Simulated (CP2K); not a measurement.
## Near-edge X-ray absorption of 4-acetylpyridine by TDDFT

Wanted: line positions and strengths at the C K edge of 4-acetylpyridine.

Calculated with CP2K 2026.2; linear-response TDDFT with core-valence separation, all-electron GAPW.

This is a report of a sequence of runs, with most program output left out.

## Step 1: Set-up

Bond lengths: C1–C2 1.506 Å, C2–O3 1.229 Å, C2–C4 1.491 Å, C4–C5 1.396 Å, C5–C6 1.382 Å, C6–N7 1.350 Å, N7–C8 1.349 Å, C4–C9 1.395 Å, C8–C9 1.385 Å, C1–H10 1.095 Å, C1–H11 1.093 Å, C1–H12 1.093 Å, C5–H13 1.086 Å, C6–H14 1.086 Å. Angles: C1–C2–O3 121.2°, C1–C2–C4 119.0°, O3–C2–C4 119.7°, C2–C1–H10 109.2°, C2–C1–H11 110.3°, C2–C1–H12 110.3°, H10–C1–H11 108.0°, H10–C1–H12 108.0°, H11–C1–H12 111.0°, C2–C4–C5 118.3°, C2–C4–C9 122.3°, C5–C4–C9 119.3°, C4–C5–C6 118.3°, C4–C5–H13 121.5°.

## Step 2: Geometry

The start structure is a rough guess, built from the bonding pattern.

Input file run.inp:

```
&GLOBAL
  PROJECT mol
  RUN_TYPE GEO_OPT
  PRINT_LEVEL LOW
  PREFERRED_DIAG_LIBRARY SCALAPACK
&END GLOBAL
&MOTION
  &GEO_OPT
    OPTIMIZER BFGS
    MAX_ITER 60
    MAX_FORCE 6.0E-4
    MAX_DR 6.0E-3
    RMS_DR 3.0E-3
  &END GEO_OPT
&END MOTION
&FORCE_EVAL
  &DFT
    BASIS_SET_FILE_NAME BASIS_MOLOPT_UZH
    POTENTIAL_FILE_NAME POTENTIAL_UZH
    CHARGE 0
    &MGRID
      CUTOFF 320
      REL_CUTOFF 40
    &END MGRID
    &SCF
      EPS_SCF 1.0E-6
      MAX_SCF 60
    &END SCF
    &XC
      &XC_FUNCTIONAL PBE
      &END XC_FUNCTIONAL
    &END XC
  &END DFT
  &SUBSYS
    &CELL
      ABC 14 14 14
      PERIODIC XYZ
    &END CELL
    &TOPOLOGY
      &CENTER_COORDINATES
      &END CENTER_COORDINATES
    &END TOPOLOGY
    &COORD
      C    -2.341000    0.692100   -0.580400
      C    -1.523400   -0.437300   -0.010600
      O    -2.051800   -1.484900    0.356000
      C    -0.045800   -0.273800    0.107400
      C     0.697900   -1.330000    0.637600
      C     2.067300   -1.176600    0.746300
      N     2.725600   -0.060900    0.367700
      C     1.985000    0.945400   -0.141400
      C     0.609600    0.890900   -0.291700
      H    -3.396100    0.401100   -0.592600
      H    -2.035200    0.900000   -1.608900
      H    -2.243000    1.583600    0.044500
      H     0.223800   -2.252200    0.959200
      H     2.689800   -1.969200    1.152200
      H     2.547200    1.827800   -0.435500
      H     0.090200    1.744100   -0.709700
    &END COORD
    &KIND C
      BASIS_SET TZV2P-MOLOPT-PBE-GTH-q4
      POTENTIAL GTH-PBE-q4
    &END KIND
    &KIND O
      BASIS_SET TZV2P-MOLOPT-PBE-GTH-q6
      POTENTIAL GTH-PBE-q6
    &END KIND
    &KIND N
      BASIS_SET TZV2P-MOLOPT-PBE-GTH-q5
      POTENTIAL GTH-PBE-q5
    &END KIND
    &KIND H
      BASIS_SET TZV2P-MOLOPT-PBE-GTH-q1
      POTENTIAL GTH-PBE-q1
    &END KIND
  &END SUBSYS
&END FORCE_EVAL
```

On the command line:

```bash
$ OMP_NUM_THREADS=2 cp2k.psmp -i run.inp -o run.out
```

Run time: 6.1 min. Hardware: 2 threads of Arm Neoverse V1, shared host; peak memory 1.6 GiB; 10 min of CPU time.

The optimisation converged. Bond lengths (Å): C1–C2 1.513, C2–O3 1.230, C2–C4 1.505, C4–C5 1.402, C4–C9 1.401, C5–C6 1.394, C6–N7 1.348, N7–C8 1.343, C8–C9 1.397, C–H 1.089 to 1.100.

## Step 3: C K edge, PBEh(45%), aug-cc-pVDZ

One atom of each bonding pattern is excited: C1 (bonded to C and 3 H), C2 (bonded to 2 C and O), C4 (bonded to 3 C), C5 (bonded to 2 C and H) and C6 (bonded to C, N and H). In this conformer some atoms with the same bonds differ in their surroundings; their lines aren't computed.

Input file run.inp:

```
&GLOBAL
  PROJECT mol
  RUN_TYPE ENERGY
  PRINT_LEVEL LOW
  PREFERRED_DIAG_LIBRARY SCALAPACK
&END GLOBAL
&FORCE_EVAL
  &DFT
    BASIS_SET_FILE_NAME EMSL_BASIS_SETS
    POTENTIAL_FILE_NAME POTENTIAL
    AUTO_BASIS RI_XAS MEDIUM
    CHARGE 0
    &MGRID
      CUTOFF 300
      REL_CUTOFF 50
      NGRIDS 5
    &END MGRID
    &QS
      METHOD GAPW
    &END QS
    &POISSON
      PERIODIC NONE
      PSOLVER WAVELET
    &END POISSON
    &SCF
      SCF_GUESS ATOMIC
      EPS_SCF 1.0E-07
      MAX_SCF 60
    &END SCF
    &XC
      &XC_FUNCTIONAL
        &HYB_GGA_XC_PBEH
          _BETA 0.45
        &END HYB_GGA_XC_PBEH
      &END XC_FUNCTIONAL
      &HF
        FRACTION 0.45
        &MEMORY
          MAX_MEMORY 4800
        &END MEMORY
      &END HF
    &END XC
    &XAS_TDP
      &DONOR_STATES
        DEFINE_EXCITED BY_INDEX
        ATOM_LIST 1 2 4 5 6
        STATE_TYPES 1s 1s 1s 1s 1s
        N_SEARCH 9
        LOCALIZE
      &END DONOR_STATES
      TAMM_DANCOFF T
      N_EXCITED 30
      GRID C 150 200
      &KERNEL
        RI_REGION 3
        &XC_FUNCTIONAL
          &HYB_GGA_XC_PBEH
            _BETA 0.45
          &END HYB_GGA_XC_PBEH
        &END XC_FUNCTIONAL
        &EXACT_EXCHANGE
          FRACTION 0.45
        &END EXACT_EXCHANGE
      &END KERNEL
    &END XAS_TDP
    &LOCALIZE
    &END LOCALIZE
  &END DFT
  &SUBSYS
    &CELL
      ABC 15 15 15
      PERIODIC NONE
    &END CELL
    &TOPOLOGY
      &CENTER_COORDINATES
      &END CENTER_COORDINATES
    &END TOPOLOGY
    &COORD
      C    -2.362884    0.668861   -0.580702
      C    -1.544379   -0.464413   -0.002506
      O    -2.073199   -1.509327    0.372590
      C    -0.053725   -0.288246    0.107097
      C     0.721953   -1.328517    0.636960
      C     2.100336   -1.151812    0.747515
      N     2.744808   -0.028820    0.373732
      C     1.993599    0.959289   -0.138998
      C     0.606845    0.881011   -0.292719
      H    -3.417725    0.380154   -0.594159
      H    -2.033157    0.908415   -1.602231
      H    -2.240142    1.583250    0.018339
      H     0.235429   -2.250463    0.952945
      H     2.727193   -1.946811    1.158602
      H     2.530579    1.862024   -0.440517
      H     0.064467    1.725404   -0.715947
    &END COORD
    &KIND C
      BASIS_SET aug-cc-pVDZ
      POTENTIAL ALL
    &END KIND
    &KIND O
      BASIS_SET aug-cc-pVDZ
      POTENTIAL ALL
    &END KIND
    &KIND N
      BASIS_SET aug-cc-pVDZ
      POTENTIAL ALL
    &END KIND
    &KIND H
      BASIS_SET aug-cc-pVDZ
      POTENTIAL ALL
    &END KIND
  &END SUBSYS
&END FORCE_EVAL
```

It took 3.6 min on 2 threads; peak memory 4.2 GiB; 6.6 min of CPU time.

270 basis functions. The leading line of an atom is its first one with 35 % of the strongest within 2.5 eV of its lowest line over the strength cut. The first lines with a strength over 0.0015, states within 0.01 eV together:

```
                     atom  energy (eV)  states  strength, one atom
 C1 (bonded to C and 3 H)       284.04       1              0.0060
                                284.41       1              0.0136
                                284.82       1              0.0060
                                284.99       1              0.0216
                                285.36       1              0.0042
                                285.77       1              0.0039
                                286.00       1              0.0055
 C2 (bonded to 2 C and O)       281.72       1              0.0626
                                286.51       1              0.0118
                                288.13       1              0.0029
                                288.53       1              0.0026
                                288.84       1              0.0034
                                289.45       1              0.0057
                                289.47       1              0.0025
       C4 (bonded to 3 C)       280.94       1              0.0385
                                284.41       1              0.0185
                                286.53       1              0.0035
                                287.68       2              0.0061
                                288.03       1              0.0043
                                288.06       1              0.0034
                                288.16       1              0.0044
 C5 (bonded to 2 C and H)       280.78       1              0.0460
                                282.56       1              0.0061
                                284.91       1              0.0071
                                285.48       1              0.0037
                                286.08       1              0.0026
                                286.79       1              0.0038
                                287.26       1              0.0053
C6 (bonded to C, N and H)       281.63       1              0.0524
                                283.11       1              0.0046
                                285.45       1              0.0118
                                286.13       1              0.0022
                                286.19       1              0.0026
                                286.82       1              0.0018
                                287.46       1              0.0027
```

On this uncorrected scale the thresholds (GW2X ionisation energy less its shift, from the run below) lie at C1 286.4, C2 289.0, C4 287.1, C5 286.6 and C6 287.3 eV; lines above them are discretised continuum.

Broadened with Gaussians of full width 0.5 eV, alike atoms added (oscillator strength per eV; rows of zeros left out):

```
E (eV)    sum     C1     C2     C4
280.25  0.005  0.000  0.000  0.000
280.50  0.046  0.000  0.000  0.009
280.75  0.134  0.000  0.000  0.049
281.00  0.120  0.000  0.000  0.069
281.25  0.062  0.000  0.010  0.025
281.50  0.151  0.000  0.067  0.002
281.75  0.200  0.000  0.116  0.000
282.00  0.073  0.000  0.051  0.000
282.25  0.011  0.000  0.006  0.000
282.50  0.011  0.000  0.000  0.000
282.75  0.010  0.000  0.000  0.000
283.00  0.009  0.000  0.000  0.000
283.25  0.007  0.000  0.000  0.000
283.50  0.003  0.000  0.000  0.000
283.75  0.006  0.005  0.000  0.001
284.00  0.021  0.015  0.000  0.006
284.25  0.053  0.027  0.000  0.026
284.50  0.065  0.031  0.000  0.032
284.75  0.060  0.040  0.000  0.010
285.00  0.067  0.051  0.000  0.001
285.25  0.051  0.028  0.000  0.001
285.50  0.043  0.013  0.000  0.001
285.75  0.031  0.014  0.000  0.001
286.00  0.034  0.015  0.001  0.001
286.25  0.041  0.011  0.010  0.004
286.50  0.057  0.018  0.022  0.007
286.75  0.058  0.025  0.012  0.005
287.00  0.050  0.026  0.002  0.003
287.25  0.065  0.037  0.001  0.004
287.50  0.085  0.051  0.000  0.011
287.75  0.084  0.041  0.001  0.019
288.00  0.090  0.026  0.005  0.025
288.25  0.075  0.011  0.007  0.022
288.50  0.057  0.009  0.008  0.017
288.75  0.060  0.010  0.009  0.026
289.00  0.080  0.008  0.008  0.039
```

## Step 4: GW2X correction, C K edge

Changed: GW2X switched on. The orbitals of the earlier run with this functional and basis are copied in, so most of the SCF is skipped.

Edit run.inp of step 3 so:

```diff
@@ -25,3 +25,3 @@
     &SCF
-      SCF_GUESS ATOMIC
+      SCF_GUESS RESTART
       EPS_SCF 1.0E-07
@@ -64,2 +64,4 @@
       &END KERNEL
+      &GW2X
+      &END GW2X
     &END XAS_TDP
```

It took 87 s on 2 threads; peak memory 4.6 GiB.

The closing ENERGY line (-398.489 Ha) differs from the SCF total energy (-400.542 Ha); it is printed after the GW2X step and isn't used here.

Against PBEh(45%) in aug-cc-pVDZ, the leading lines move by +6.40 eV (C1, to 290.81), +6.36 eV (C2, to 288.08), +5.57 eV (C4, to 286.51), +5.84 eV (C5, to 286.62) and +5.83 eV (C6, to 287.46).

```
atom  GW2X shift (eV)  core ionisation energy (eV)  leading line (eV)  term value (eV)
  C1             6.40                       292.78             290.81             1.97
  C2             6.36                       295.38             288.08             7.30
  C4             5.57                       292.68             286.51             6.17
  C5             5.85                       292.48             286.62             5.86
  C6             5.83                       293.14             287.46             5.68
```

## Step 5: Another basis, C K edge

Changed: basis from aug-cc-pVDZ to 6-311G**.

Edit run.inp of step 3 so:

```diff
@@ -96,3 +96,3 @@
     &KIND C
-      BASIS_SET aug-cc-pVDZ
+      BASIS_SET 6-311G**
       POTENTIAL ALL
@@ -100,3 +100,3 @@
     &KIND O
-      BASIS_SET aug-cc-pVDZ
+      BASIS_SET 6-311G**
       POTENTIAL ALL
@@ -104,3 +104,3 @@
     &KIND N
-      BASIS_SET aug-cc-pVDZ
+      BASIS_SET 6-311G**
       POTENTIAL ALL
@@ -108,3 +108,3 @@
     &KIND H
-      BASIS_SET aug-cc-pVDZ
+      BASIS_SET 6-311G**
       POTENTIAL ALL
```

Elapsed: 1.7 min, on 2 threads; peak memory 2.3 GiB; 2.9 min of CPU time.

Against PBEh(45%) in aug-cc-pVDZ, the leading lines move by -0.03 eV (C1, to 284.38), -0.23 eV (C2, to 281.49), -0.19 eV (C4, to 280.75), -0.20 eV (C5, to 280.58) and -0.27 eV (C6, to 281.36); the strength of C1's goes from 0.0136 to 0.0130. The next line of C1 over the strength cut lies 0.30 eV higher, against 0.41.

```
                     atom  energy (eV)  states  strength, one atom
 C1 (bonded to C and 3 H)       284.29       1              0.0127
                                284.38       1              0.0130
                                284.68       1              0.0067
                                285.21       1              0.0366
 C2 (bonded to 2 C and O)       281.49       1              0.0638
                                286.30       1              0.0126
                                289.30       1              0.0150
                                289.87       1              0.0148
       C4 (bonded to 3 C)       280.75       1              0.0397
                                284.32       1              0.0194
                                286.29       1              0.0054
                                287.40       1              0.0028
 C5 (bonded to 2 C and H)       280.58       1              0.0478
                                282.37       1              0.0060
                                285.42       1              0.0203
                                286.71       1              0.0040
C6 (bonded to C, N and H)       281.36       1              0.0539
                                282.86       1              0.0045
                                285.86       1              0.0246
                                285.98       1              0.0028
```

## Step 6: Full TDDFT, C K edge

Changed: the Tamm–Dancoff approximation dropped. The orbitals of the earlier run with this functional and basis are copied in, so most of the SCF is skipped.

Edit run.inp of step 3 so:

```diff
@@ -25,3 +25,3 @@
     &SCF
-      SCF_GUESS ATOMIC
+      SCF_GUESS RESTART
       EPS_SCF 1.0E-07
@@ -50,3 +50,3 @@
       &END DONOR_STATES
-      TAMM_DANCOFF T
+      TAMM_DANCOFF F
       N_EXCITED 30
```

Wall time 81 s (2 threads); peak memory 4.2 GiB; 2.5 min of CPU time.

Against PBEh(45%) in aug-cc-pVDZ, the leading lines move by 0.00 eV (C1, to 284.41), 0.00 eV (C2, to 281.72), 0.00 eV (C4, to 280.94), -0.01 eV (C5, to 280.77) and 0.00 eV (C6, to 281.63).

## Step 7: A changed run, C K edge

In this try the input is made faulty on purpose, to show what that does.

Edit run.inp of step 3 so:

```diff
@@ -27,3 +27,3 @@
       EPS_SCF 1.0E-07
-      MAX_SCF 60
+      MAX_SCF 3
     &END SCF
```

The job ended after 67 s (2 threads; peak memory 3.9 GiB).

The fault put into the input: the SCF is cut at three steps.

## Step 8: The C K edge level by level

```
           level  exact exchange (%)  C1 (eV)  C2 (eV)  C4 (eV)  C5 (eV)  C6 (eV)
       PBEh(45%)                  45  284.41*   281.72   280.94   280.78   281.63
PBEh(45%) + GW2X                  45  290.81*   288.08   286.51   286.62   287.46
```

Leading lines; a star marks one with a weaker line over the strength cut below it.

## Step 9: Outcome

```
C 1s ionisation energy, PBEh(45%) + GW2X  : C1 292.78, C2 295.38, C4 292.68, C5 292.48 and C6 293.14 eV
C K edge, leading lines, PBEh(45%) + GW2X : C1 290.81 eV, C2 288.08 eV, C4 286.51 eV, C5 286.62 eV and C6 287.46 eV
```

In words: At PBEh(45%) + GW2X the leading lines run from C4 (bonded to 3 C) to C1 (bonded to C and 3 H) over 4.30 eV. Lines are vertical, at one geometry, with no vibrational structure. GW2X ionisation energies and lines can be off by 1 to 2 eV either way, and a good line position may hide errors that cancel. Atoms with the same bonds but other surroundings in this conformer are left out. These values hold no scalar relativity, about 0.1 eV for C 1s. Rydberg lines, and the discretised continuum above threshold, depend on the basis and the box.

[Logs are printed without paths, hosts, clocks, repeated set-up lines and the standing remarks that a program may print on its own settings, such as how far it seeks lower states.]

[Hosts, paths, dates, database ids (printed as entryN), source tags and the programs' standing remarks are cut or masked in the printed files.]
